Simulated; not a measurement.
## Si on Au(111): change of the work function: cost of one run

Plane-wave DFT, PBE, built-in PAW. The cell holds 37 atoms.

The input, input.yaml:

```yaml
crystal:
  lattice:
    - [8.6549870016, 0.0, 0.0]
    - [4.3274935008, 7.4954386128, 0.0]
    - [0.0, 0.0, 27.215119582]
  atoms:
    - { symbol: Au, position: [0.0, 0.0, 0.3306985285] }
    - { symbol: Au, position: [0.1111111111, 0.1111111111, 0.4172529562] }
    - { symbol: Au, position: [0.2222222222, 0.2222222222, 0.5067989748] }
[... 28 atom lines left out ...]
    - { symbol: Au, position: [0.6666666667, 0.3333333333, 0.5986411128] }
    - { symbol: Au, position: [0.6666666667, 0.6666666667, 0.3306985285] }
    - { symbol: Au, position: [0.7777777778, 0.7777777778, 0.4172529562] }
    - { symbol: Au, position: [0.8888888889, 0.8888888889, 0.5067989748] }
    - { symbol: Au, position: [0.6666666667, 0.6666666667, 0.5986411128] }
    - { symbol: Si, position: [0.1111111111, 0.1111111111, 0.6693014715] }
kpoints:
  mp_grid: { grid: [4, 4, 1] }
hamiltonian:
  xc: pbe
scf:
  occupations: { method: fermi_dirac, width: 0.1 }
  convergence: { dr2_threshold: 1.0e-08 }
efield:
  axis: 3
  dipole_correction: true
  ramp_position: 0.97
  ramp_width: 0.06
relax:
  f_tol: 0.02
  max_steps: 60
  constraints:
    - { sites: [0, 1, 4, 5, 8, 9, 12, 13, 16, 17, 20, 21, 24, 25, 28, 29, 32, 33] }
output:
  write_potential: true
  write_density: true
  volumetric_format: npy
```

On the command line:

```bash
$ dft run input.yaml --threads 4 --pin off --max-ram 16384MiB --backend cpu --events-out ev --progress --plain --runs-dir out
```

The cutoff in use is 420 eV. For reference, a run of the same kind (17 atoms, 7 k-points, 185 bands and 15,451 plane waves; 35 SCF cycles) took 2.3 min and 3.3 GiB on the same hardware.

**Question.** How long does this run take on 4 threads of Arm Neoverse V1, shared host, and how much memory does it need?

A cutoff of 420 eV is a sphere of radius 10.5 Å⁻¹, so a cell of 1766 Å³ holds about V·G³/6π² = 34,504 plane waves. At two electrons a band, the 688 electrons need 344 bands, and 69 more are carried. Symmetry cuts the 4×4×1 mesh from 16 to 4 points. The run has 4 k-points, 413 bands and 34,513 plane waves. Taking the work of a cycle as k-points × spins × bands × plane waves, that is 2.8 times the reference, or 6.5 min at the reference's 35 cycles. The run needed 41 SCF cycles over 5 ionic steps, which makes it about 7.6 min. One copy of the wavefunctions takes 0.85 GiB at 16 bytes a coefficient, against 0.3 GiB in the reference; grids, projectors and work arrays come on top. Measured: about 14 min, with a peak of 12 GiB. The run took longer than the estimate, which leaves out the steps that grow as the square of the band count.

[Logs are printed without paths, hosts, clocks, repeated set-up lines and the standing remarks that a program may print on its own settings, such as how far it seeks lower states.]

[Hosts, paths, dates, database ids (printed as entryN), source tags and the programs' standing remarks are cut or masked in the printed files.]

[Maps of the electrostatic potential energy from the program leave out the sawtooth potential of an applied field or a dipole correction, so their vacuum need not be flat; planar profiles and work functions include it.]
